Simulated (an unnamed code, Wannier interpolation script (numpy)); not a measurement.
# Is honeycomb sheet of Ge topological?

Do the filled bands of honeycomb sheet of Ge carry a topological index?

Calculated with the unnamed code; PBE, plane waves, spinors with spin–orbit coupling.

## 1. The starting structure

The cell holds 2 atoms: 2 Ge. Its edges and angles: a = 3.976 Å, b = 3.976 Å, c = 13.700 Å, α = 90.0°, β = 90.0°, γ = 120.0°. own sheet built from covalent radii, 13 A of vacuum; start for a relaxation. Vacuum lies along c.

Coordinates:

```cif
data_structure
_symmetry_space_group_name_H-M 'P 1'
_symmetry_Int_Tables_number 1
_cell_length_a 3.9762
_cell_length_b 3.9762
_cell_length_c 13.7000
_cell_angle_alpha 90.000
_cell_angle_beta 90.000
_cell_angle_gamma 120.000
_cell_volume 187.58
loop_
_atom_site_label
_atom_site_type_symbol
_atom_site_fract_x
_atom_site_fract_y
_atom_site_fract_z
_atom_site_occupancy
Ge1 Ge 0.33333 0.66667 0.52555 1
Ge2 Ge 0.66667 0.33333 0.47445 1
```

 

## 2. Coarse relaxation

The built sheet is only a guess, so atoms and in-plane cell are relaxed first, cheaply: no spin–orbit coupling and a coarse mesh. The height of the cell is held.

Input file input.yaml:

```yaml
crystal:
  lattice:
    - [3.976179, 0.0, 0.0]
    - [-1.98809, 3.443472, 0.0]
    - [0.0, 0.0, 13.7]
  atoms:
    - { symbol: Ge, position: [0.33333333, 0.66666667, 0.52554745] }
    - { symbol: Ge, position: [0.66666667, 0.33333333, 0.47445255] }
kpoints:
  mp_grid: { grid: [5, 5, 1] }
scf:
  occupations: { method: fermi_dirac, width: 0.05 }
  max_iter: 100
hamiltonian:
  xc: pbe
relax:
  adjacent_minimum: "off"
  f_tol: 0.05
  max_steps: 40
  cell: { fix: [c, alpha, beta] }
```

On the command line:

```bash
> dft run input.yaml --threads 4 --pin off --max-ram 10240MiB --backend cpu --events-out ev --progress --plain --runs-dir out
```

Numbers of over 12 decimals in the logs are rounded to 6 here.

What it wrote:

```text
Engine: dft, x86_64-unknown-linux-gnu
Pseudopotentials: kind: paw
Pseudopotential: Ge, paw, valence charge 14, recommended cutoff 420 eV (normal), Ge.paw
Functional definition: PBE
  parameter kappa = 0.804
  parameter beta = 0.066725
  exchange = pbe_x(kappa = kappa, mu = beta*pi^2/3)
  correlation = pbe_c(beta = beta)
Crystal: 2 atoms, lattice volume = 187.578 Å³
[...]
--- Relaxed structure (3 steps of the walk, 3 accepted, 1 SCFs on fresh bases) ---
  F+E_penalty+E_count = -8588.95330698 eV   max|allowed force component| = 1.251e-2 eV/Å   (the final SCF, on the basis selected at the relaxed cell)
  cell:  # Å, volume = 193.9649 Å³
    - [4.043300, 2.9354822737748066e-7, 0]
    - [-2.021650, 3.501601, 0]
    - [0, 0, 13.7]
  atoms:
    - { symbol: Ge, position: [0.333333, 0.666667, 0.524701] }
    - { symbol: Ge, position: [0.666667, 0.333333, 0.475299] }
[key lines of the parts left out:]
SCF converged after 7 iterations
Free energy (F): -8588.953307 eV
Fermi energy:    -1.481851 eV
P = ⅓ Tr σ = 0.0240 GPa (0.240 kbar)
```

Run time: 2.3 s. Hardware: 4 threads of AMD EPYC 9R14 (Zen 4), shared host; peak memory 0.48 GiB; 4.8 s of CPU time.

Relaxation path:

| step | energy less that of the first step (eV) | largest force component (eV/Å) | pressure (GPa) | volume (Å³) |
| --- | --- | --- | --- | --- |
| 1 | 0.0000 | 0.0080 | 0.59 | 187.58 |
| 2 | -0.0151 | 0.1101 | 0.16 | 192.90 |
| 3 | -0.0172 | 0.0126 | 0.02 | 193.96 |
| 4* | -0.0175 | 0.0125 | 0.02 | 193.96 |

Relaxation steps marked * repeat the geometry before them on a plane-wave basis chosen anew for their cell, so energy and pressure can jump there.

Forces are held to the 12 operations that the run works with; a distortion that breaks them can't arise in this run.

| cell as run | before | after | change |
| --- | --- | --- | --- |
| a (Å) | 3.976 | 4.043 | +1.7 % |
| b (Å) | 3.976 | 4.043 | +1.7 % |

The atoms that moved most (Å, along periodic axes as changes of fractional coordinates times the final cell, across vacuum about the mean position):

| atom | dx | dy | dz | length |
| --- | --- | --- | --- | --- |
| Ge1 | 0.000 | 0.000 | -0.012 | 0.012 |
| Ge2 | 0.000 | 0.000 | 0.012 | 0.012 |

The relaxed structure:

```xyz
2
Lattice="4.0433 0.0000 0.0000 -2.0217 3.5016 0.0000 0.0000 0.0000 13.7000" Properties=species:S:1:pos:R:3
Ge    0.0000    2.3344    7.1884
Ge    2.0217    1.1672    6.5116
```

## 3. Relaxation

A finer mesh and a tighter force limit carry the relaxation on; a new start also renews the basis for the changed cell.

Input file input.yaml:

```yaml
crystal:
  lattice:
    - [4.0433004221, 2.935e-07, 0.0]
    - [-2.0216504653, 3.5016007339, 0.0]
    - [0.0, 0.0, 13.7]
  atoms:
    - { symbol: Ge, position: [0.3333333333, 0.6666666667, 0.5247013878] }
    - { symbol: Ge, position: [0.6666666667, 0.3333333333, 0.4752986122] }
kpoints:
  mp_grid: { grid: [7, 7, 1] }
scf:
  occupations: { method: fermi_dirac, width: 0.05 }
  max_iter: 100
hamiltonian:
  xc: pbe
relax:
  adjacent_minimum: "off"
  f_tol: 0.01
  max_steps: 60
  cell: { fix: [c, alpha, beta] }
```

What it wrote:

```text
[...]
Crystal: 2 atoms, lattice volume = 193.965 Å³
Basis set: ecut = 420 eV, 3813 PW (Γ), exchange–correlation on 60×60×192 points (8 copies of the dense FFT grid, shifted against one another)
Bands: 18, of which v1, the nominal top of the filled ones, is band 14 counted from 1 (13 counted from 0)
Symmetry: 12 space group operations
[...]
k-points: 8 of 49
[...]
-0.000000      -0.014120       0.000000
       -0.000000      -0.000000       0.004179
  P = ⅓ Tr σ = -0.0080 GPa (-0.080 kbar)
--- Relaxed structure (1 steps of the walk, 1 accepted, 1 SCFs on fresh bases) ---
[...]
cell:  # Å, volume = 193.9649 Å³
    - [4.043300, 2.9354130627137326e-7, 0.0]
    - [-2.021650, 3.501601, 0.0]
    - [0.0, 0.0, 13.7]
  atoms:
    - { symbol: Ge, position: [0.333333, 0.666667, 0.524701] }
    - { symbol: Ge, position: [0.666667, 0.333333, 0.475299] }
[key lines of the parts left out:]
SCF converged after 5 iterations
Free energy (F): -8589.006797 eV
Fermi energy:    -1.484680 eV
```

It took 0.76 s on 4 threads; peak memory 0.5 GiB; 2.2 s of CPU time.

Little changed from the start: no atom moved by 0.005 Å and no cell edge by 0.1 %.

## 4. SCF on spinors, the unnamed code

Spin–orbit coupling can change the order of the bands, so the run uses two-component states.

input.yaml, the sections that differ from step 3:

```yaml
kpoints:
  mp_grid: { grid: [6, 6, 1] }
  band_path:
    path:
      - [0.0, 0.0, 0.0]
      - [0.5, 0.0, 0.0]
      - [0.3333333333, 0.3333333333, 0.0]
      - [0.0, 0.0, 0.0]
    npoints: 15
scf:
  occupations: { method: fermi_dirac, width: 0.05 }
  n_extra_bands: 10
  max_iter: 120
magnetization:
  noncollinear: true
  spin_orbit: true
output:
  write_bands: true
  eigenvalues: true
checkpoint:
  write: ck
# crystal, hamiltonian: as in step 3
# relax: removed
```

What it wrote:

```text
[...]
non-collinear run that drives no moment, with spin-orbit: no starting moment large enough to seed its density (crystal.atoms[].spin), no starting occupations that ask for one, no magnetisation constraint and no magnetic field, so the semilocal B_xc is pinned to zero
Crystal: 2 atoms, lattice volume = 193.965 Å³
Basis set: ecut = 420 eV, 3813 PW (Γ)
[...]
k-point 0: bands = [... 24 lower, -2.0652, -2.0652, -1.8683, -1.8683, -1.0200, -1.0200, 0.8388, 0.8388, ... 6 higher]
  k-point 1: bands = [... 24 lower, -3.5656, -3.5656, -2.4841, -2.4841, 0.4624, 0.4624, 0.9362, 0.9362, ... 6 higher]
  k-point 2: bands = [... 24 lower, -3.2798, -3.2798, -3.1961, -3.1961, -0.1401, -0.1401, 0.6149, 0.6149, ... 6 higher]
  k-point 6: bands = [... 24 lower, -5.2047, -5.2047, -1.4929, -1.4929, -1.4688, -1.4688, 2.9360, 2.9360, ... 6 higher]
[key lines of the parts left out:]
SCF converged after 8 iterations
Magnetization: |M| = 0.0000 μB,  M = (+0.0000, +0.0000, +0.0000) μB
Free energy (F): -8589.177239 eV
Fermi energy:    -1.480807 eV
```

Elapsed: 6.4 s, on 4 threads; peak memory 0.86 GiB; 24 s of CPU time.

Numbers from this step:

- Fermi energy: -1.481 eV
- gap, the smaller of mesh and path: 0.024 eV

The run, held to time reversal, converged; its Fermi energy lies at -1.48 eV on this program's zero.

## 5. Topological invariants

The run restarts from the converged density, follows the filled states over planes of the zone, and reads parities where the symmetry of the state allows it.

input.yaml, the sections that differ from step 4:

```yaml
kpoints:
  mp_grid: { grid: [6, 6, 1] }
checkpoint:
  read: ck
output:
  topological_invariants: true
# crystal, scf, hamiltonian, magnetization: as in step 4
```

What it wrote:

```text
[...]
Crystal: 2 atoms, lattice volume = 193.965 Å³
Basis set: ecut = 420 eV, 3813 PW (Γ)
Bands: 38, of which v1, the nominal top of the filled ones, is band 28 counted from 1 (27 counted from 0)
Symmetry: 12 space group operations + 12 with time reversal
[...]
k-points: 7 of 36
[...]
--- Topological invariants of the lowest 28 bands, as many as the electrons (of this functional, at the state reached) ---
  two sampled axes: the sheet's index is ν = 1
  bands 28 and 29 are separated throughout the plane, as estimated from the states at the SCF's k-points
  smallest direct gap kept (no minimum is searched for): 0.0241 eV, known to 4.9e-4 eV, at k = (0.3333, 0.3333, 0.0000) in reciprocal vectors
  plane       ν
  k3 = 0      1
[key lines of the parts left out:]
Converged-ψ floor refinement (derivative, response, wavefunction or occupation consumer): ⟨swp⟩=5.1  Hψ=1135  notcnv=0
SCF converged after 2 iterations
Magnetization: |M| = 0.0000 μB,  M = (+0.0000, +0.0000, +0.0000) μB
Free energy (F): -8589.177239 eV
Fermi energy:    -1.480807 eV
```

It took 7.5 s on 4 threads; peak memory 0.99 GiB.

Planes of the zone:

```
normal   place  result
    b3  centre   ν = 1
```

Odd-parity filled bands at the time-reversal-invariant points:

```csv
k,odd bands
"(0.0, 0.0, 0.0)",12
"(0.0, 0.5, 0.0)",14
"(0.5, 0.0, 0.0)",14
"(0.5, 0.5, 0.0)",14
```

The Z₂ index is 1: the filled bands are those of a quantum spin Hall system, with protected edge states across the direct gap.

## 6. What came out

| Property | Result |
| --- | --- |
| direct gap between filled and empty bands | open |
| Z₂ index of the sheet | 1 |

The Z₂ index is 1: the filled bands are those of a quantum spin Hall system, with protected edge states across the direct gap. Semilocal functionals can invert narrow gaps falsely.

[Logs and program files are shortened in this print: banners, set-up blocks, solver, clock and traceback lines can be left out without a mark of their own.]

[Logs are printed without paths, hosts, clocks, repeated set-up lines and the standing remarks that a program may print on its own settings, such as how far it seeks lower states.]

[Hosts, paths, dates, database ids (printed as entryN), source tags and the programs' standing remarks are cut or masked in the printed files.]

[Where a cell is said to come from a database of computed structures, the database is the Materials Project.]

[Lattice constants of own cells that a recipe calls measured were typed without a cited source.]
